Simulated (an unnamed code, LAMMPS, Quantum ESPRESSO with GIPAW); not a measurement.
# B14Mg4O25: 11B MQMAS, from peak positions to sites

The model is a borate glass of 43 atoms, B14Mg4O25, relaxed by DFT; shifts by GIPAW (PBE, against BF3·OEt2), field gradients by PAW. The triple-quantum MAS spectrum is simulated at 18.8 T (256.9 MHz, spin 3/2), sheared, with both axes in ppm so that δ_F1 = δ_iso − (10/17) δ_QIS and the centre of gravity δ_F2 = δ_iso + δ_QIS.

```
ridge  atoms  δ_F1 (ppm)  δ_F2 (ppm)
    1      1       18.48       14.05
    2      1       17.53       12.53
    3      1       16.42       12.78
    4      1       16.08       12.83
    5      1       15.52       12.13
    6      1       14.96       11.92
    7      1       13.92       10.53
    8      1       13.76        9.83
    9      1       12.19        8.76
   10      1       11.80        8.57
   11      1        9.97        6.84
   12      1        9.43        6.46
   13      1       -2.20       -2.51
   14      1       -3.56       -3.71
```

**Question.** Find δ_iso and P_Q for each ridge.

δ_iso = (17 δ_F1 + 10 δ_F2) / 27 and δ_QIS = (17/27)(δ_F2 − δ_F1) = −25000 (P_Q/ν0)² ppm, with P_Q = |C_Q| (1 + η²/3)^½.

```
ridge  δ_iso (ppm)  P_Q (MHz)  surroundings in the model  mean bond (Å)  bridge angle (°)
    1         16.8       2.71                       B[3]          1.385               125
    2         15.7       2.88                       B[3]          1.391               132
    3         15.1       2.46                       B[3]          1.386               130
    4         14.9       2.32                       B[3]          1.381               135
    5         14.3       2.38                       B[3]          1.380               141
    6         13.8       2.25                       B[3]          1.388               131
    7         12.7       2.37                       B[3]          1.374               142
    8         12.3       2.56                       B[3]          1.373               147
    9         10.9       2.39                       B[3]          1.377               137
   10         10.6       2.32                       B[3]          1.373               136
   11          8.8       2.28                       B[3]          1.367               156
   12          8.3       2.22                       B[3]          1.373               144
   13         -2.3       0.72                       B[4]          1.485               130
   14         -3.6       0.50                       B[4]          1.481               142
```

The last columns come from the model and can't be read from the spectrum alone. By surroundings the 11B shifts are B[3]: 8.3 to 16.8; B[4]: -3.6 to -2.3 ppm. Over the 12 sites of class B[3], δ_iso falls with the mean bridging angle, by 0.25 ppm for each degree (correlation -0.76). A cell this small, quenched at 20 K/ps, samples local units but gives no reliable shares of them. Strain and the lack of motion tend to raise the couplings of tetrahedral and modifier sites above measured ones. The response used a single k-point, (¼, ¼, ¼). In tests on three oxide cells of about 25 atoms that left errors of 1 to 3.5 ppm on Si and Al, under 1 ppm on B, Li and H and 5 to 12 ppm on O (r.m.s., against a shifted 2×2×2 mesh); other nuclei were not tested. Spans missed by up to 10 ppm on Si and Al and by tens of ppm on O, so none are given for anions. The reference line of 11B has a scatter of 0.19 ppm.

Wall times in the study that this comes from, which may hold more runs than are used here (PBE, Mg4B14O25, 43 atoms), on shared hosts:

| program | run | k-mesh | cutoff | hardware | wall time |
| --- | --- | --- | --- | --- | --- |
| unnamed code | SCF and fields at the nuclei | 2×2×2 | 420 eV | 4 threads of Arm Neoverse V2 | 20 s |

Each time is that of one step. Some steps read the files of earlier runs, which need not all be listed here.

[Logs are printed without paths, hosts, clocks, repeated set-up lines and the standing remarks that a program may print on its own settings, such as how far it seeks lower states.]

[Hosts, paths, dates, database ids (printed as entryN), source tags and the programs' standing remarks are cut or masked in the printed files.]

[Where a shifted k mesh is named, it is that of the shielding runs; field gradients and relaxations by the unnamed code can have run on the unshifted mesh.]

[This study's Quantum ESPRESSO runs used a patched development version (8.0dev).]
